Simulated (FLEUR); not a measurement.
# Collinear magnetic orders of 2 ML Fe on Ir(001), 3 substrate layers with FLEUR, part 2 of 3

A self-consistent run ends on one state, which hangs on the start. Several orders of 2 ML Fe on Ir(001), 3 substrate layers are started in FLEUR and their energies compared.

FLEUR MaX-R8.1; PBEsol; all-electron FLAPW film, Dirac cores, scalar-relativistic bands.

So far, largest spin moment in the muffin-tin sphere (μB): step 2 (run 1 (ferro ++)) 2.96.

**3. Order 2, typed as antiferro +-**

An opposed order shows whether neighbours prefer unlike signs.

Contents of inp.xml:

```
<?xml version="1.0" encoding="UTF-8" standalone="no"?>
<fleurInput fleurInputVersion="0.39">
   <comment>
      Fe2Ir3
   </comment>
   <calculationSetup>
      <cutoffs Kmax="3.63" Gmax="10.9" GmaxXC="10.9" numbands="0"/>
      <scfLoop itmax="120" minDistance="0.00002" maxIterBroyd="15" imix="Anderson" alpha="0.03" precondParam="0.0" spinf="2.0" sdNocoIR="T"/>
      <coreElectrons ctail="T" frcor="F" kcrel="0" coretail_lmax="0"/>
      <xcFunctional name="PBEs" relativisticCorrections="F"/>
      <magnetism jspins="2"/>
      <soc l_soc="F" theta="0.0" phi="0.0" spav="F"/>
      <expertModes spex="0" secvar="F"/>
      <geometryOptimization l_f="F" forcealpha="1.0" forcemix="BFGS" epsdisp="0.00001" epsforce="0.00001"/>
      <ldaU l_linMix="F" mixParam="0.05" spinf="1.0"/>
   </calculationSetup>
   <cell>
      <bzIntegration valenceElectrons="77.0" mode="hist" fermiSmearingEnergy="0.00293995">
         <kPointListSelection listName="default-1"/>
         <xi:include xmlns:xi="http://www.w3.org/2001/XInclude" href="kpts.xml"> </xi:include>
      </bzIntegration>
      <xi:include xmlns:xi="http://www.w3.org/2001/XInclude" href="sym.xml"> </xi:include>
      <filmLattice scale="1.0" dVac="19.36" dTilda="21.86">
         <bravaisMatrixFilm>
            <row-1>    5.1193965729178723     0.0000000000000000</row-1>
            <row-2>    0.0000000000000000     5.1193965729178723</row-2>
         </bravaisMatrixFilm>
         <vacuumEnergyParameters vacuum="1" spinUp="-.25" spinDown="-.25"/>
         <vacuumEnergyParameters vacuum="2" spinUp="-.25" spinDown="-.25"/>
      </filmLattice>
   </cell>
   <atomSpecies>
      <species name="Iridium (Ir)" element="Ir" atomicNumber="77">
         <mtSphere radius="2.43" gridPoints="803" logIncrement="0.017"/>
         <atomicCutoffs lmax="10" lnonsphr="8"/>
         <electronConfig flipSpins="F">
            <coreConfig>(1s1/2) (2s1/2) (2p1/2) (2p3/2) (3s1/2) (3p1/2) (3p3/2) (4s1/2) (3d3/2) (3d5/2) (4p1/2) (4p3/2) (5s1/2) (4d3/2) (4d5/2) (4f5/2) (4f7/2)</coreConfig>
            <valenceConfig>(5p1/2) (5p3/2) (6s1/2) (5d3/2) (5d5/2)</valenceConfig>
            <stateOccupation state="(5d3/2)" spinUp="1.400000" spinDown="1.400000"/>
            <stateOccupation state="(5d5/2)" spinUp="2.100000" spinDown="2.100000"/>
         </electronConfig>
         <energyParameters s="6" p="6" d="5" f="5"/>
         <lo type="SCLO" l="1" n="5" eDeriv="0"/>
      </species>
      <species name="Iron (Fe) 2.800" element="Fe" atomicNumber="26">
         <mtSphere radius="2.26" gridPoints="747" logIncrement="0.016"/>
         <atomicCutoffs lmax="8" lnonsphr="6"/>
         <electronConfig flipSpins="F">
            <coreConfig>(1s1/2) (2s1/2) (2p1/2) (2p3/2)</coreConfig>
            <valenceConfig>(3s1/2) (3p1/2) (3p3/2) (4s1/2) (3d3/2) (3d5/2)</valenceConfig>
            <stateOccupation state="(3d3/2)" spinUp="1.4" spinDown="1.0"/>
            <stateOccupation state="(3d5/2)" spinUp="3.0" spinDown="0.6"/>
         </electronConfig>
         <energyParameters s="4" p="4" d="3" f="4"/>
         <lo type="SCLO" l="0" n="3" eDeriv="0"/>
         <lo type="SCLO" l="1" n="3" eDeriv="0"/>
      </species>
      <species name="Iron (Fe) -2.800" element="Fe" atomicNumber="26">
         <mtSphere radius="2.26" gridPoints="747" logIncrement="0.016"/>
         <atomicCutoffs lmax="8" lnonsphr="6"/>
         <electronConfig flipSpins="F">
            <coreConfig>(1s1/2) (2s1/2) (2p1/2) (2p3/2)</coreConfig>
            <valenceConfig>(3s1/2) (3p1/2) (3p3/2) (4s1/2) (3d3/2) (3d5/2)</valenceConfig>
            <stateOccupation state="(3d3/2)" spinUp="1.0" spinDown="1.4"/>
            <stateOccupation state="(3d5/2)" spinUp="0.6" spinDown="3.0"/>
         </electronConfig>
         <energyParameters s="4" p="4" d="3" f="4"/>
         <lo type="SCLO" l="0" n="3" eDeriv="0"/>
         <lo type="SCLO" l="1" n="3" eDeriv="0"/>
      </species>
   </atomSpecies>
   <atomGroups>
      <atomGroup species="Iridium (Ir)">
         <filmPos label="                   1">.0000000000 .0000000000 -6.8482981483</filmPos>
         <force calculate="T" relaxXYZ="TTT"/>
      </atomGroup>
      <atomGroup species="Iridium (Ir)">
         <filmPos label="                   2">1.000/2.000 1.000/2.000 -3.2283641016</filmPos>
         <force calculate="T" relaxXYZ="TTT"/>
      </atomGroup>
      <atomGroup species="Iridium (Ir)">
         <filmPos label="                   3">.0000000000 .0000000000 .3916100978</filmPos>
         <force calculate="T" relaxXYZ="TTT"/>
      </atomGroup>
      <atomGroup species="Iron (Fe) 2.800">
         <filmPos label="                   4">1.000/2.000 1.000/2.000 3.7542049548</filmPos>
         <force calculate="T" relaxXYZ="TTT"/>
      </atomGroup>
      <atomGroup species="Iron (Fe) -2.800">
         <filmPos label="                   5">.0000000000 .0000000000 6.8482981483</filmPos>
         <force calculate="T" relaxXYZ="TTT"/>
      </atomGroup>
   </atomGroups>
   <output dos="F" band="F" slice="F">
      <bandDOS minEnergy="-.5*Htr" maxEnergy="0.5*Htr" sigma="0.015" storeEVData="T"/>
      <plotting iplot="0" polar="F">
         <plot TwoD="T" vec1="  1.0  0.0  0.0" vec2="  0.0  1.0  0.0" vec3="  0.0  0.0  1.0" zero="  0.0  0.0 -0.5" file="plot"/>
      </plotting>
      <moessbauerParams electricFieldGradient="F" isomerShift="F" coreHyperfine="F" valenceHyperfine="F"/>
   </output>
</fleurInput>
```

Contents of crystal.txt:

```
Fe2Ir3
&input film=T cartesian=F /
2.70906800000  0.00000000000  0.00000000000
0.00000000000  2.70906800000  0.00000000000
0.00000000000  0.00000000000  1.00000000000
1.8897261246
1.0 1.0 1.0

5
77 0.00000000000  0.00000000000  -6.84829814826
77 0.50000000000  0.50000000000  -3.22836410162
77 0.00000000000  0.00000000000  0.39161009780
26 0.50000000000  0.50000000000  3.75420495477 : 2.800
26 0.00000000000  0.00000000000  6.84829814826 : -2.800

&kpt div1=10 div2=10 div3=1 gamma=T /
```

Started as:

```bash
$ OMP_NUM_THREADS=1 inpgen -f crystal.txt > inpgen.log  # inp.xml is then edited as shown
$ OMP_NUM_THREADS=1 mpirun -n 8 fleur_MPI > fleur.log
```

Output:

```text
[banner, memory and clock lines left out]
Welcome to FLEUR        (www.flapw.de)
      MaX-Release 8.1          (www.max-centre.eu)

 ========== k-point set info ==========
 Selected k-point list: default-1
 k-point list type: mesh
 0 x 0 x 0
 Number of k points: 24

 ------------Calculation Setup---------------------------
 Number of PE/node        :            8
 Number of OMP-threads    :            1
 k-points in parallel     :            8
 pe's per k-point         :            1
 No of k-point loops      :            3
 Eigenvalue solver        :       lapack
 Number of basis functions:          510
 Approximate size of matrices (H+S) per k-point:         0.008 GB
 Iteration:     1   Distance:      29.36515020 me/bohr^3
 Iteration:     2   Distance:      42.85871437 me/bohr^3
 Iteration:     3   Distance:      47.42085267 me/bohr^3
 Iteration:     4   Distance:      16.19857668 me/bohr^3
 Iteration:     5   Distance:      15.55043596 me/bohr^3
 Iteration:     6   Distance:      13.31856025 me/bohr^3
 Iteration:     7   Distance:       7.89399439 me/bohr^3
 Iteration:     8   Distance:       7.59030603 me/bohr^3
 Iteration:     9   Distance:       6.37786055 me/bohr^3
 Iteration:    10   Distance:       4.49700022 me/bohr^3
[... 54 iterations left out ...]
 Iteration:    65   Distance:       0.00006166 me/bohr^3
 Iteration:    66   Distance:       0.00008528 me/bohr^3
 Iteration:    67   Distance:       0.00007368 me/bohr^3
 Iteration:    68   Distance:       0.00002481 me/bohr^3
 Iteration:    69   Distance:       0.00004164 me/bohr^3
 Iteration:    70   Distance:       0.00002673 me/bohr^3
 Iteration:    71   Distance:       0.00002356 me/bohr^3
 Iteration:    72   Distance:       0.00008647 me/bohr^3
 Iteration:    73   Distance:       0.00002160 me/bohr^3
 Iteration:    74   Distance:       0.00001539 me/bohr^3

 ********************************************************************
 Run finished successfully
 Stop message:
   all done
 ********************************************************************

--- out.xml (last complete iteration) ---
<iteration numberForCurrentRun="   74" overallNumber="   74">
         [... left out ...]
         <bandgap value="0.0028755030" units="eV"/>
         <sumValenceSingleParticleEnergies value="-86.2349424177" units="Htr"/>
         <FermiEnergy value="-0.1611826477" units="Htr"/>
         <valenceDensity>
            <mtCharges spin="1">
               <mtCharge atomType="1" total="6.5757190" s="0.2269883" p="3.1233231" d="3.1963390" f="0.0224593"/>
               <mtCharge atomType="2" total="6.6014256" s="0.2307908" p="3.1891170" d="3.1309990" f="0.0401813"/>
               <mtCharge atomType="3" total="6.6700087" s="0.2367570" p="3.1831053" d="3.2082508" f="0.0329104"/>
               <mtCharge atomType="4" total="8.4361121" s="1.1899495" p="3.1865349" d="4.0434126" f="0.0127635"/>
               <mtCharge atomType="5" total="5.9807746" s="1.1580582" p="3.0987779" d="1.7156776" f="0.0063674"/>
            </mtCharges>
            <mtCharges spin="2">
               <mtCharge atomType="1" total="6.5246447" s="0.2275944" p="3.1242041" d="3.1435941" f="0.0226181"/>
               <mtCharge atomType="2" total="6.6583832" s="0.2329845" p="3.1886096" d="3.1876615" f="0.0389459"/>
               <mtCharge atomType="3" total="6.5973299" s="0.2442809" p="3.1922435" d="3.1213246" f="0.0310001"/>
               <mtCharge atomType="4" total="6.3410641" s="1.1705582" p="3.1669625" d="1.9859614" f="0.0136000"/>
               <mtCharge atomType="5" total="8.5878234" s="1.1900535" p="3.1163230" d="4.2741271" f="0.0057891"/>
            </mtCharges>
            <spinDependentCharge spin="1" total="38.2372532" interstitial="3.8664588" mtSpheres="34.2640400" vacuum1="0.0415959" vacuum2="0.0651584"/>
            <spinDependentCharge spin="2" total="38.7627471" interstitial="3.9304658" mtSpheres="34.7092454" vacuum1="0.0526990" vacuum2="0.0703369"/>
            <totalCharge value="77.0000002876"/>
         </valenceDensity>
         [... left out ...]
         <magneticMomentsInMTSpheres units="muBohr">
            <globalMagMoment atomType="1" vec="0.00000   0.00000   0.05107"/>
            <localMagMoment atomType="1" vec="0.00000   0.00000   0.05107"/>
            <globalMagMoment atomType="2" vec="0.00000   0.00000  -0.05696"/>
            <localMagMoment atomType="2" vec="0.00000   0.00000  -0.05696"/>
            <globalMagMoment atomType="3" vec="0.00000   0.00000   0.07268"/>
            <localMagMoment atomType="3" vec="0.00000   0.00000   0.07268"/>
            <globalMagMoment atomType="4" vec="0.00000   0.00000   2.09505"/>
            <localMagMoment atomType="4" vec="0.00000   0.00000   2.09505"/>
            <globalMagMoment atomType="5" vec="0.00000   0.00000  -2.60705"/>
            <localMagMoment atomType="5" vec="0.00000   0.00000  -2.60705"/>
         </magneticMomentsInMTSpheres>
         [... left out ...]
         <totalEnergy value="   -56102.4808401071" units="Htr">
            <sumOfEigenvalues value="   -34497.8386023989">
               <coreElectrons value="-34411.6036599812"/>
               <valenceElectrons value="-86.2349424177"/>
            </sumOfEigenvalues>
            <densityCoulombPotentialIntegral value="-96614.5160018068"/>
            <densityEffectivePotentialIntegral value="-98117.5514304188"/>
            <chargeDenXCDenIntegral value="-1141.6809024601"/>
            <FockExchangeEnergyValence value="0.0000000000"/>
            <FockExchangeEnergyCore value="0.0000000000"/>
         [... left out ...]
            <tkbTimesEntropy value="0.0052542514"/>
            <freeEnergy value="-56102.4860943584"/>
            <extrapolationTo0K value="-56102.4834672327"/>
         </totalEnergy>
         <densityConvergence units="me/bohr^3">
            <chargeDensity spin="1" distance="0.0000102196"/>
            <chargeDensity spin="2" distance="0.0000081582"/>
            <overallChargeDensity distance="0.0000153884"/>
            <spinDensity distance="0.0000102561"/>
         </densityConvergence>
      </iteration>
```

Elapsed: 94 s, on 8 MPI ranks of AMD EPYC 9B45 (Zen 5), shared host; peak memory 0.85 GiB.

Spin moment in the muffin-tin sphere by atom:

| atom | spin moment in the muffin-tin sphere (μB) |
| --- | --- |
| Ir1 | 0.05 |
| Ir2 | -0.06 |
| Ir3 | 0.07 |
| Fe4 | 2.10 |
| Fe5 | -2.61 |

This step gave:

```yaml
free_energy: -1526626.4185 eV
program_s_band_gap_on_this_mesh_in_a_metal_only_a_level_spacing: 0.002876 eV
magnetization: -0.5255 μB
final_state: ferrimagnetic
```

It lies 145 meV a seeded atom over the first start, and its largest moment is 2.61 μB against 2.96 μB.

**4. Start 3: no spin polarisation**

A spinless run gives the zero against which the gain from the moments is read.

Changes to inp.xml since step 3:

```diff
@@ -10,3 +10,3 @@
       <xcFunctional name="PBEs" relativisticCorrections="F"/>
-      <magnetism jspins="2"/>
+      <magnetism jspins="1"/>
       <soc l_soc="F" theta="0.0" phi="0.0" spav="F"/>
@@ -44,3 +44,3 @@
       </species>
-      <species name="Iron (Fe) 2.800" element="Fe" atomicNumber="26">
+      <species name="Iron (Fe)" element="Fe" atomicNumber="26">
          <mtSphere radius="2.26" gridPoints="747" logIncrement="0.016"/>
@@ -50,17 +50,4 @@
             <valenceConfig>(3s1/2) (3p1/2) (3p3/2) (4s1/2) (3d3/2) (3d5/2)</valenceConfig>
-            <stateOccupation state="(3d3/2)" spinUp="1.4" spinDown="1.0"/>
-            <stateOccupation state="(3d5/2)" spinUp="3.0" spinDown="0.6"/>
-         </electronConfig>
-         <energyParameters s="4" p="4" d="3" f="4"/>
-         <lo type="SCLO" l="0" n="3" eDeriv="0"/>
-         <lo type="SCLO" l="1" n="3" eDeriv="0"/>
-      </species>
-      <species name="Iron (Fe) -2.800" element="Fe" atomicNumber="26">
-         <mtSphere radius="2.26" gridPoints="747" logIncrement="0.016"/>
-         <atomicCutoffs lmax="8" lnonsphr="6"/>
-         <electronConfig flipSpins="F">
-            <coreConfig>(1s1/2) (2s1/2) (2p1/2) (2p3/2)</coreConfig>
-            <valenceConfig>(3s1/2) (3p1/2) (3p3/2) (4s1/2) (3d3/2) (3d5/2)</valenceConfig>
-            <stateOccupation state="(3d3/2)" spinUp="1.0" spinDown="1.4"/>
-            <stateOccupation state="(3d5/2)" spinUp="0.6" spinDown="3.0"/>
+            <stateOccupation state="(3d3/2)" spinUp="1.200000" spinDown="1.200000"/>
+            <stateOccupation state="(3d5/2)" spinUp="1.800000" spinDown="1.800000"/>
          </electronConfig>
@@ -84,3 +71,3 @@
       </atomGroup>
-      <atomGroup species="Iron (Fe) 2.800">
+      <atomGroup species="Iron (Fe)">
          <filmPos label="                   4">1.000/2.000 1.000/2.000 3.7542049548</filmPos>
@@ -88,3 +75,3 @@
       </atomGroup>
-      <atomGroup species="Iron (Fe) -2.800">
+      <atomGroup species="Iron (Fe)">
          <filmPos label="                   5">.0000000000 .0000000000 6.8482981483</filmPos>
```

Changes to crystal.txt since step 3:

```diff
@@ -12,4 +12,4 @@
 77 0.00000000000  0.00000000000  0.39161009780
-26 0.50000000000  0.50000000000  3.75420495477 : 2.800
-26 0.00000000000  0.00000000000  6.84829814826 : -2.800
+26 0.50000000000  0.50000000000  3.75420495477
+26 0.00000000000  0.00000000000  6.84829814826
```

Output:

```text
[banner, memory and clock lines left out]
Welcome to FLEUR        (www.flapw.de)
      MaX-Release 8.1          (www.max-centre.eu)

 ========== k-point set info ==========
 Selected k-point list: default-1
 k-point list type: mesh
 0 x 0 x 0
 Number of k points: 24

 [... set-up left out ...]
 Iteration:     1   Distance:      36.26375546 me/bohr^3
 Iteration:     2   Distance:      73.13508936 me/bohr^3
 Iteration:     3   Distance:      34.24358113 me/bohr^3
 Iteration:     4   Distance:      18.70656054 me/bohr^3
 Iteration:     5   Distance:      17.92998236 me/bohr^3
[...]
<FermiEnergy value="-0.1744261114" units="Htr"/>
         [... left out ...]
         <totalEnergy value="   -56102.4551415486" units="Htr">
            <sumOfEigenvalues value="   -34501.1685522908">
               <coreElectrons value="-34414.3806311818"/>
               <valenceElectrons value="-86.7879211090"/>
            </sumOfEigenvalues>
         [... left out ...]
            <freeEnergy value="-56102.4622810696"/>
            <extrapolationTo0K value="-56102.4587113091"/>
         </totalEnergy>
         <densityConvergence units="me/bohr^3">
            <chargeDensity spin="1" distance="0.0000101500"/>
         </densityConvergence>
      </iteration>
```

Elapsed: 33 s, on 8 MPI ranks; peak memory 0.63 GiB.

Numbers from this step:

```yaml
free_energy: -1526625.7705 eV
program_s_band_gap_on_this_mesh_in_a_metal_only_a_level_spacing: 0 eV
final_state: non-magnetic (no spin polarisation)
```

It lies 469 meV a seeded atom over the first start.

[end of part 2 of 3]

[Logs and program files are shortened in this print: banners, set-up blocks, solver, clock and traceback lines can be left out without a mark of their own.]

[Logs are printed without paths, hosts, clocks, repeated set-up lines and the standing remarks that a program may print on its own settings, such as how far it seeks lower states.]

[Hosts, paths, dates, database ids (printed as entryN), source tags and the programs' standing remarks are cut or masked in the printed files.]

[Where a cell is said to come from a database of computed structures, the database is the Materials Project.]
